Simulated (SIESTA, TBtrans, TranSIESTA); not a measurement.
# Transport through Ir(111) with the stacking steps - + -, part 3 of 3

Aim: how much does the transmission of Ir(111) with the stacking steps - + - hang on the level of theory, and what does each level cost? The current runs along the third cell vector; the first and last atoms are layers of the leads.

SIESTA 5.4.2, TranSIESTA 5.4.2 and TBtrans 5.4.2; PBE, numerical atomic orbitals (DZP), PseudoDojo norm-conserving files converted to PSML; other levels are named step by step (the session's first sound run).

So far, transmission at the Fermi level: 1.30 in steps 4, 6 and 8.

## Step 9: The junction at zero bias, case periodic cell

This step: PBE, numerical atomic orbitals (DZP), PseudoDojo norm-conserving files converted to PSML; periodic run of the junction (SIESTA 5.4.2).

Changed here: periodic cell. A periodic run needs no contour and no self-energies in its cycle; at zero bias it agrees with the open one where the leads screen well.

DEV.fdf reads:

```
SystemLabel DEV
NumberOfAtoms 16
NumberOfSpecies 1
%block ChemicalSpeciesLabel
  1 77 Ir
%endblock ChemicalSpeciesLabel
LatticeConstant 1.0 Ang
%block LatticeVectors
  2.736503 0.000000 0.000000
  1.368252 2.369881 0.000000
  0.000000 0.000000 35.749529
%endblock LatticeVectors
AtomicCoordinatesFormat Ang
%block AtomicCoordinatesAndAtomicSpecies
  0.000000 0.000000 1.117173 1
  1.368252 0.789960 3.351518 1
  2.736503 1.579921 5.585864 1
  0.000000 0.000000 7.820209 1
  1.368252 0.789960 10.054555 1
  2.736503 1.579921 12.288900 1
  1.368252 0.789960 14.523246 1
  2.736503 1.579921 16.757592 1
  1.368252 0.789960 18.991937 1
  2.736503 1.579921 21.226283 1
  0.000000 0.000000 23.460628 1
  1.368252 0.789960 25.694974 1
  2.736503 1.579921 27.929319 1
  0.000000 0.000000 30.163665 1
  1.368252 0.789960 32.398010 1
  2.736503 1.579921 34.632356 1
%endblock AtomicCoordinatesAndAtomicSpecies
XC.Functional GGA
XC.Authors PBE
PAO.BasisSize DZP
PAO.EnergyShift 0.01 Ry
PAO.SplitNorm 0.15
Mesh.Cutoff 300 Ry
ElectronicTemperature 300 K
Spin non-polarized
MaxSCFIterations 200
SCF.MustConverge true
SCF.DM.Tolerance 0.0001
SCF.H.Tolerance 0.001 eV
SCF.Mixer.Method Pulay
SCF.Mixer.Weight 0.05
SCF.Mixer.History 10
WriteMullikenPop 1
%block kgrid.MonkhorstPack
  10 0 0 0.0
  0 10 0 0.0
  0 0 2 0.0
%endblock kgrid.MonkhorstPack
%block TS.Elecs
  Left
  Right
%endblock TS.Elecs
%block TS.Elec.Left
  HS ELEC.TSHS
  DM-init bulk
  chemical-potential Left
  semi-inf-direction -A3
  electrode-position 1
  bulk true
  Eta 0.0001 eV
  Out-of-core true
  tbt.Out-of-core false
%endblock TS.Elec.Left
%block TS.Elec.Right
  HS ELEC.TSHS
  DM-init bulk
  chemical-potential Right
  semi-inf-direction +A3
  electrode-position end -1
  bulk true
  Eta 0.0001 eV
  Out-of-core true
  tbt.Out-of-core false
%endblock TS.Elec.Right
%block TS.ChemPots
  Left
  Right
%endblock TS.ChemPots
%block TS.ChemPot.Left
  mu V/2
  contour.eq
    begin
      C-Left
      T-Left
    end
%endblock TS.ChemPot.Left
%block TS.Contour.C-Left
  part circle
  from -120.0 eV + V/2 to -10 kT + V/2
  points 40
  method g-legendre
%endblock TS.Contour.C-Left
%block TS.Contour.T-Left
  part tail
  from prev to inf
  points 10
  method g-fermi
%endblock TS.Contour.T-Left
%block TS.ChemPot.Right
  mu -V/2
  contour.eq
    begin
      C-Right
      T-Right
    end
%endblock TS.ChemPot.Right
%block TS.Contour.C-Right
  part circle
  from -120.0 eV - V/2 to -10 kT - V/2
  points 40
  method g-legendre
%endblock TS.Contour.C-Right
%block TS.Contour.T-Right
  part tail
  from prev to inf
  points 10
  method g-fermi
%endblock TS.Contour.T-Right
TS.Elecs.Neglect.Principal true
TS.Contours.Eq.Pole 2.5 eV
%block TS.Contours.nEq
  neq
%endblock TS.Contours.nEq
%block TS.Contour.nEq.neq
  part line
  from -|V|/2 - 5 kT to |V|/2 + 5 kT
  delta 0.02 eV
  method mid-rule
%endblock TS.Contour.nEq.neq
Diag.ParallelOverK true
SaveElectrostaticPotential true
DM.UseSaveDM true
SolutionMethod diagon
TS.HS.Save true
```

Started as:

```console
$ OMP_NUM_THREADS=1 mpirun -n 4 siesta DEV.fdf > periodic.scf0.out
```

Output:

```text
[...]
initatomlists: Number of atoms, orbitals, and projectors:     16   304   512
siesta: k-grid: Number of k-points = 116
Attempting to read DM from file... Failed...
InitMesh: MESH = 30 x 30 x 384 = 345600
[...]
iscf     Eharris(eV)        E_KS(eV)     FreeEng(eV)     dDmax    Ef(eV) dHmax(eV)
[...]
scf:   23   -50118.897662   -50118.897662   -50118.933861  0.000030 -1.292794  0.001920
   scf:   24   -50118.897660   -50118.897661   -50118.933861  0.000017 -1.292786  0.003159
   scf:   25   -50118.897675   -50118.897668   -50118.933862  0.000076 -1.293070  0.001179
   scf:   26   -50118.897671   -50118.897670   -50118.933862  0.000035 -1.293235  0.000890
[...]
SCF Convergence by DM+H criterion
max |DM_out - DM_in|         :     0.0000347773
max |H_out - H_in|      (eV) :     0.0008898048
SCF cycle converged after 26 iterations
siesta:         Total =  -50118.897670
siesta:         Fermi =      -1.293235
Job completed
```

Run time: 2 min. Hardware: 4 MPI ranks of Arm Neoverse V1, shared host; peak memory 0.97 GiB.

Counted from each run's Fermi level, the end layer's on-site energies lie 3.9e-4 eV from those of the bulk electrode, a small step on average.

## Step 10: Transmission at zero bias, case periodic cell

This step: PBE, numerical atomic orbitals (DZP), PseudoDojo norm-conserving files converted to PSML; Hamiltonian of the periodic cell between leads' self-energies (TBtrans 5.4.2).

TBT.fdf reads:

```
TS.Voltage 0 eV
TBT.HS DEV.TSHS
%block TBT.k
  18 0 0 0.0
  0 18 0 0.0
  0 0 1 0.0
%endblock TBT.k
%block TBT.Contour.line
  from -1.02 eV to 1.02 eV
  delta 0.04 eV
  method mid-rule
%endblock TBT.Contour.line
TBT.T.Bulk true
TBT.DOS.Gf true
TBT.T.Eig 0
TBT.Elecs.Eta 0.0001 eV
%include DEV.fdf
```

Started as:

```console
$ OMP_NUM_THREADS=1 mpirun -n 4 tbtrans TBT.fdf > periodic.tbt0.out
```

Output:

```text
[set-up: chosen lines alone; mixer, timer, moment and ruler lines and repeats of a warning are left out throughout]
                           *  WELCOME TO TBtrans  *
reinit: Reading from file TBT.fdf
reinit: System Label: DEV
tbt: Number of transport k-points = 164
tbt: Electronic temperature (reference)             =  300.0000 K
tbt: No applied bias
tbt:           >> Electrodes <<
tbt: >> Left
tbt:   Chemical shift                               =    0.000000 eV
tbt:   Electronic temperature                       =  300.000000 K
[...]
tbt:   Electronic temperature                       =  300.000000 K
tbt:   Electrode self-energy imaginary Eta          =  0.1000E-03 eV
ts:              >> TBtrans contour <<
 Left principal cell is perfect!
 Right principal cell is perfect!
Region (10): [A]-device
  [ 4 -- 13 ]
  [ 1 -- 3 ]
  [ 4 -- 5 ]
  [ 14 -- 16 ]
  [ 12 -- 13 ]
Region (6): [TRI] device region
tbt: [memory] sum of electrode and sparse: 8.736 MB
tbt: Estimated file size of DEV.TBT.nc: 9.805 MB
[...]
Currents (ensure entire Fermi function window):
Left -> Right, V [V] / I [A]:  0.00000     V /  0.00000     A
Left -> Right, V [V] / P [W]:  0.00000     V /  0.00000     W
```

Elapsed: 59 s, on 4 MPI ranks; peak memory 0.22 GiB.

One spin. The transmission by energy, zero at the Fermi level:

energy (eV), transmission and a bar from the least value:
```
   -1.000       0.98 #########
   -0.920       1.00 ##########
   -0.880       1.04 ###########
   -0.800       1.04 ###########
   -0.720       1.09 #############
   -0.640       1.08 #############
   -0.600       1.06 ############
   -0.520       1.07 #############
   -0.440       1.10 ##############
   -0.360       1.14 ###############
   -0.320       1.14 ###############
   -0.240       1.12 ###############
   -0.160       1.10 ##############
   -0.120       1.15 ################
   -0.040       1.27 #####################
    0.000       1.29 #####################
    0.040       1.35 ########################
    0.120       1.39 #########################
    0.160       1.40 #########################
    0.240       1.40 #########################
    0.320       1.39 #########################
    0.360       1.46 ############################
    0.440       1.52 ##############################
    0.520       1.41 ##########################
    0.600       1.30 ######################
    0.640       1.35 #######################
    0.720       1.29 #####################
    0.800       1.14 ###############
    0.880       0.99 ##########
    0.920       0.87 #####
    1.000       0.75
```

The conductance is 1.30 G0, within 0.5 % of that of the case PBE, DZP. Per area that is a resistance of 6.4e-4 Ω µm², or 0.135 fΩ m² once the contact resistance of the lead's 1.650 channels (thermal mean) is taken off.

## Step 11: Self-consistent junction, 0 V, case basis SZP

This step: PBE, numerical atomic orbitals (SZP), PseudoDojo norm-conserving files converted to PSML; open system by non-equilibrium Green functions (TranSIESTA 5.4.2).

Changed here: basis SZP. A smaller basis is cheaper as a rule and a larger one more complete; the conductance shows what that is worth. The electrode was run again at this level first.

Edit DEV.fdf of step 9 so:

```diff
@@ -33,3 +33,3 @@
 XC.Authors PBE
-PAO.BasisSize DZP
+PAO.BasisSize SZP
 PAO.EnergyShift 0.01 Ry
@@ -41,4 +41,6 @@
 SCF.MustConverge true
-SCF.DM.Tolerance 0.0001
-SCF.H.Tolerance 0.001 eV
+SCF.DM.Tolerance 0.002
+SCF.H.Tolerance 0.03 eV
+TS.SCF.DM.Tolerance 0.0001
+TS.SCF.H.Tolerance 2.205e-04 Ry
 SCF.Mixer.Method Pulay
@@ -136,3 +138,5 @@
 DM.UseSaveDM true
-SolutionMethod diagon
-TS.HS.Save true
+SolutionMethod transiesta
+TS.Voltage 0 eV
+TS.SCF.dQ.Converge false
+TS.Contours.nEq.Eta 0.005 eV
```

Started as:

```console
$ OMP_NUM_THREADS=1 mpirun -n 4 siesta DEV.fdf > szp.scf0.out
```

Output:

```text
[...]
initatomlists: Number of atoms, orbitals, and projectors:     16   208   512
siesta: k-grid: Number of k-points = 116
ts: Voltage                                         =    0.0000 Volts
Attempting to read DM, EDM from TSDE file... Failed...
Attempting to read DM from file... Failed...
InitMesh: MESH = 30 x 30 x 384 = 345600
[...]
iscf     Eharris(eV)        E_KS(eV)     FreeEng(eV)     dDmax    Ef(eV) dHmax(eV)
[...]
ts-scf:   11   -56336.421509   -56336.421885   -56336.421885  0.000106 -2.060553  0.019356
[...]
ts-scf:   13   -56336.424973   -56336.424280   -56336.424280  0.000112 -2.060553  0.002037
ts-q:   169.255    50.255     0.745    50.255     0.745  0.353E-04
ts-scf:   14   -56336.425213   -56336.424743   -56336.424743  0.000016 -2.060553  0.002159
[...]
SCF Convergence by DM+H criterion
max |DM_out - DM_in|         :     0.0000162952
max |H_out - H_in|      (eV) :     0.0021593985
     Q(TS) - Q(dev)          :     0.0000353108
SCF cycle converged after 14 iterations
Total charge                  [Q]  :    272.00004
Excess charge                [dQ]  :  3.53108E-05
siesta:         Total =  -50104.721441
siesta:         Fermi =      -2.060553
Job completed
```

Run time: 66 s. Hardware: 4 MPI ranks; peak memory 0.83 GiB.

The open region is not held to a fixed charge; it ends 3.5e-5 electron over neutrality, which is small.

## Step 12: Transmission at zero bias, case basis SZP

This step: PBE, numerical atomic orbitals (SZP), PseudoDojo norm-conserving files converted to PSML; open system by non-equilibrium Green functions (TBtrans 5.4.2).

Edit TBT.fdf of step 10 so:

```diff
@@ -1,3 +1,2 @@
 TS.Voltage 0 eV
-TBT.HS DEV.TSHS
 %block TBT.k
```

Started as:

```console
$ OMP_NUM_THREADS=1 mpirun -n 4 tbtrans TBT.fdf > szp.tbt0.out
```

Output:

```text
[set-up: chosen lines alone; mixer, timer, moment and ruler lines and repeats of a warning are left out throughout]
                           *  WELCOME TO TBtrans  *
reinit: Reading from file TBT.fdf
reinit: System Label: DEV
tbt: Number of transport k-points = 164
tbt: Electronic temperature (reference)             =  300.0000 K
tbt: No applied bias
tbt:           >> Electrodes <<
tbt: >> Left
tbt:   Chemical shift                               =    0.000000 eV
tbt:   Electronic temperature                       =  300.000000 K
[...]
tbt:   Electronic temperature                       =  300.000000 K
tbt:   Electrode self-energy imaginary Eta          =  0.1000E-03 eV
ts:              >> TBtrans contour <<
 Left principal cell is perfect!
 Right principal cell is perfect!
Region (10): [A]-device
  [ 4 -- 13 ]
  [ 1 -- 3 ]
  [ 4 -- 5 ]
  [ 14 -- 16 ]
  [ 12 -- 13 ]
Region (6): [TRI] device region
tbt: [memory] sum of electrode and sparse: 4.173 MB
tbt: Estimated file size of DEV.TBT.nc: 6.741 MB
[...]
Currents (ensure entire Fermi function window):
Left -> Right, V [V] / I [A]:  0.00000     V /  0.00000     A
Left -> Right, V [V] / P [W]:  0.00000     V /  0.00000     W
```

The job ended after 24 s (4 MPI ranks; peak memory 0.22 GiB).

One spin. The transmission by energy, zero at the Fermi level:

| energy (eV) | transmission |
| --- | --- |
| -1.000 | 0.973 |
| -0.920 | 0.997 |
| -0.800 | 1.01 |
| -0.720 | 1.06 |
| -0.600 | 1.06 |
| -0.520 | 1.05 |
| -0.440 | 1.09 |
| -0.400 | 1.16 |
| -0.320 | 1.13 |
| -0.240 | 1.11 |
| -0.160 | 1.09 |
| -0.040 | 1.25 |
| 0.000 | 1.28 |
| 0.040 | 1.34 |
| 0.160 | 1.38 |
| 0.240 | 1.37 |
| 0.320 | 1.38 |
| 0.400 | 1.44 |
| 0.440 | 1.42 |
| 0.520 | 1.40 |
| 0.600 | 1.26 |
| 0.720 | 1.28 |
| 0.800 | 1.13 |
| 0.920 | 0.908 |
| 1.000 | 0.764 |

The conductance is 1.29 G0, 1.4 % under that of the case PBE, DZP. Per area that is a resistance of 6.5e-4 Ω µm², or 0.144 fΩ m² once the contact resistance of the lead's 1.653 channels (thermal mean) is taken off.

## Step 13: Levels compared

This step: transmission of one junction over levels of basis, functional and code, with cost (SIESTA post-processed).

The levels are set side by side. They share one geometry, unless a row names other leads, so they differ by the settings that each row names.

Times from shared hosts. Ladder, by row:

| level | program | T at E_F, sum over listed spins | conductance (G0) | r.m.s. of T(E) from the first row | core-minutes, all zero-bias steps |
| --- | --- | --- | --- | --- | --- |
| PBE, DZP | TBtrans | 1.303 | 1.305 | 0 | 14.7 |
| basis TZP | TBtrans | 1.303 | 1.304 | 0.005872 | 30.01 |
| two zetas on s and p semicore shells | TBtrans | 1.299 | 1.302 | 0.01164 | 22.83 |
| periodic cell | TBtrans | 1.294 | 1.302 | 0.00553 | 12.81 |
| basis SZP | TBtrans | 1.275 | 1.287 | 0.02554 | 6.44 |

1e-10 stands for smaller values and for energies where a level's lead has no channel. The transmission by energy, zero at the Fermi level:

| energy (eV) | PBE, DZP | basis TZP | two zetas on s and p semicore shells | periodic cell | basis SZP |
| --- | --- | --- | --- | --- | --- |
| -1.000 | 0.978 | 0.971 | 0.974 | 0.980 | 0.973 |
| -0.920 | 1.00 | 0.995 | 1.00 | 0.999 | 0.997 |
| -0.800 | 1.04 | 1.04 | 1.03 | 1.04 | 1.01 |
| -0.720 | 1.09 | 1.08 | 1.07 | 1.09 | 1.06 |
| -0.600 | 1.06 | 1.06 | 1.05 | 1.06 | 1.06 |
| -0.520 | 1.07 | 1.07 | 1.06 | 1.07 | 1.05 |
| -0.400 | 1.15 | 1.14 | 1.15 | 1.14 | 1.16 |
| -0.320 | 1.14 | 1.14 | 1.13 | 1.14 | 1.13 |
| -0.200 | 1.11 | 1.11 | 1.11 | 1.11 | 1.10 |
| -0.120 | 1.16 | 1.16 | 1.16 | 1.15 | 1.15 |
| 0.000 | 1.30 | 1.30 | 1.30 | 1.29 | 1.28 |
| 0.120 | 1.39 | 1.39 | 1.39 | 1.39 | 1.37 |
| 0.200 | 1.42 | 1.41 | 1.42 | 1.42 | 1.41 |
| 0.320 | 1.39 | 1.39 | 1.39 | 1.39 | 1.38 |
| 0.400 | 1.45 | 1.45 | 1.46 | 1.45 | 1.44 |
| 0.440 | 1.51 | 1.51 | 1.51 | 1.52 | 1.42 |
| 0.480 | 1.48 | 1.48 | 1.47 | 1.48 | 1.43 |
| 0.600 | 1.30 | 1.31 | 1.29 | 1.30 | 1.26 |
| 0.720 | 1.28 | 1.29 | 1.30 | 1.29 | 1.28 |
| 0.800 | 1.12 | 1.13 | 1.15 | 1.14 | 1.13 |
| 0.880 | 0.987 | 0.991 | 0.990 | 0.991 | 0.971 |
| 1.000 | 0.738 | 0.745 | 0.765 | 0.746 | 0.764 |

## Step 14: Self-consistent junction, 0 V

This step: PBE, numerical atomic orbitals (DZP), PseudoDojo norm-conserving files converted to PSML; open system by non-equilibrium Green functions (TranSIESTA 5.4.2).

 The transverse mesh named in this case acts in the transmission step alone.

Edit DEV.fdf of step 11 so:

```diff
@@ -33,3 +33,3 @@
 XC.Authors PBE
-PAO.BasisSize SZP
+PAO.BasisSize DZP
 PAO.EnergyShift 0.01 Ry
@@ -46,4 +46,4 @@
 SCF.Mixer.Method Pulay
-SCF.Mixer.Weight 0.05
-SCF.Mixer.History 10
+SCF.Mixer.Weight 0.2
+SCF.Mixer.History 6
 WriteMullikenPop 1
```

Started as:

```console
$ OMP_NUM_THREADS=1 mpirun -n 4 siesta DEV.fdf > dzp.v0.scf0.out
```

Output:

```text
[set-up: chosen lines alone; mixer, timer, moment and ruler lines and repeats of a warning are left out throughout]
                           *  WELCOME TO SIESTA  *
reinit: Reading from file DEV.fdf
reinit: System Label: DEV
Semicore shell(s) with  8 electrons included in the valence for Ir
# WARNING: This information might be incomplete!
siesta: System type = bulk
initatomlists: Number of atoms, orbitals, and projectors:     16   304   512
redata: Spin configuration                          = none
redata: Mesh Cutoff                                 =   300.0000 Ry
redata: Max. number of SCF Iter                     =      200
Total number of electrons:   272.000000
siesta: k-grid: Number of k-points = 116
Electrode: Left has very few k-points in the semi-infinite direction, at least 20 is recommended.
ts: Voltage                                         =    0.0000 Volts
ts: Electronic temperature                          =  300.000000 K
ts: Solution method                                 =    BTD
ts:           >> Electrodes <<
ts: >> Left
ts:   Semi-infinite direction for electrode         = negative wrt. E3
ts:   Chemical shift                                =    0.000000 eV
ts:   Electronic temperature                        =  300.000000 K
ts:   Bulk H, S in electrode region                 =    T
ts: >> Right
ts:   Semi-infinite direction for electrode         = positive wrt. E3
ts:   Chemical shift                                =    0.000000 eV
ts:   Electronic temperature                        =  300.000000 K
ts:   Bulk H, S in electrode region                 =    T
ts:            >> Residual contour <<
ts:    Number of poles                              =   16
ts:          >> Equilibrium contour <<
 Left principal cell is perfect!
 Right principal cell is perfect!
Attempting to read DM, EDM from TSDE file... Failed...
Attempting to read DM from file... Failed...
transiesta: Initialization run using siesta
InitMesh: MESH = 30 x 30 x 384 = 345600
InitMesh: Mesh cutoff (required, used) =   300.000   318.877 Ry
[...]
iscf     Eharris(eV)        E_KS(eV)     FreeEng(eV)     dDmax    Ef(eV) dHmax(eV)
   scf:    1   -50387.446142   -50086.348544   -50086.378625  1.848953  0.798150 55.449879
   scf:    2    -4239.671045   -34983.810136   -34983.839286  2.024748 -3.577322**********
   scf:    3   -45705.284126   -49710.516166   -49710.555182  2.141194  0.200680289.337951
   scf:    4   -49391.889706   -49612.984183   -49613.016179  0.234676  0.105161399.309428
   scf:    5   -49006.566875   -49848.913522   -49848.940916  0.478380 -1.831305253.961286
[... further lines left out ...]
   scf:  196   -48856.762743   -48528.505822   -48528.547906  1.472074 -2.281477699.733015
   scf:  197   -37567.082711   -44511.968047   -44511.993004  2.329371 -0.619284984.862174
   scf:  198   -48254.930223   -49648.213955   -49648.251148  2.812591 -2.082553236.615232
   scf:  199   -46364.231586   -48970.871892   -48970.898946  1.348600 -1.878112323.166016
   scf:  200   -41224.847087   -47351.474642   -47351.510427  2.658324 -1.702075463.731712
SCF_NOT_CONV: SCF did not converge in maximum number of steps (required).
[...]
Stopping Program from Node:    0
```

Wall time 15 min (4 MPI ranks); peak memory 0.95 GiB.

No converged result was reached; the numbers in the log don't describe the system.

The cycle did not settle within its cap; gentler mixing or a higher electronic temperature are the usual first tries.

## Step 15: What came out

```yaml
conductance_pbe_dzp: 1.30 G₀
conductance_basis_tzp: 1.30 G₀
conductance_two_zetas_on_s_and_p_semicore_shells: 1.30 G₀
conductance_periodic_cell: 1.30 G₀
conductance_basis_szp: 1.29 G₀
```

The conductance is 1.30 G0 by PBE, DZP and spans 1.29 (basis SZP) to 1.30 G0 (PBE, DZP) over the 5 levels of the ladder counted here; side tests aren't counted. So the choice hardly matters here. In the case PBE, DZP the junction passes 79 % of what the lead's channels allow. Among rungs that give a conductance the cost spans 6.4 to 30 core-minutes on shared hosts, where costs within about 30 % count as alike and the number of cycles enters too; among the ladder's rungs the cheapest within 10 % of the conductance by PBE, DZP is basis SZP, a match at the Fermi level that need not hold over the whole curve. The geometry stands as built, unrelaxed. The transverse mesh and the energy step were not refined, so the conductance is not shown to be converged. TranSIESTA warns that the electrodes have fewer than the 20 k-points along the current that it recommends. Spin-orbit coupling is left out. Of the session's 18 records, 5 are not shown: repeated electrode runs and relaxations, cycles of the same form as earlier ones, some side tests of settings, or summaries that rest on unsound runs.

[Logs are printed without paths, hosts, clocks, repeated set-up lines and the standing remarks that a program may print on its own settings, such as how far it seeks lower states.]

[Hosts, paths, dates, database ids (printed as entryN), source tags and the programs' standing remarks are cut or masked in the printed files.]

[The hand estimate by Mott's formula is printed only where it lies within 25 % of the full integral.]
